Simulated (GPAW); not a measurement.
Computed results, one entry a study.

## PtSeS (1T multilayer): G0W0 with GPAW, start to end

The cell holds 6 atoms: 2 Pt, 2 S and 2 Se. Cell: a = 3.617 Å, b = 3.617 Å, c = 19.200 Å, α = 90.0°, β = 90.0°, γ = 120.0°. It derives from PtSeS. Vacuum lies along c.

* method: DFT, LDA, plane waves, PAW (and 1 further level or step)
* program: GPAW 26.7.0
* settings of one run: cutoff 550 eV, GPAW PAW setups 1.2.1 data release, 9×9×1 k-mesh
* cost: 5 runs, 25 min in all on 8 MPI ranks of Arm Neoverse V1, shared host (the runs of this entry)
* notes: Values taken over the cell’s volume include its vacuum. The start is a generated structure, not a measured one. Limits: no spin polarisation; no spin-orbit coupling. The runs have no spin polarisation. For a closed low-spin shell that is the natural state; where a d or f shell is open it is a constraint, and the gap is then not the crystal’s own.
* LDA gap: 0.29 eV, indirect
* G0W0 gap on the mesh: 0.92 eV
* GW settings: 9×9×1 mesh, 164 bands, screening to 48 eV, full frequency, Hilbert transform
* known limits: not at the basis limit; no spin polarisation; d states lean on the start; no spin-orbit coupling

G0W0 moves the gap on the mesh from 0.27 eV to 0.92 eV (+0.65 eV), with Z of 0.72 and 0.72 at the edges. Bands and cutoff are finite, so the gap is not at the basis limit. The miss can reach some tenths of an eV and take either sign; the mesh is an error of its own.

[Runs of the session that timed out or met a known fault of the program may be left out.]

[Hosts, paths, dates, database ids (printed as entryN), source tags and the programs' standing remarks are cut or masked in the printed files.]
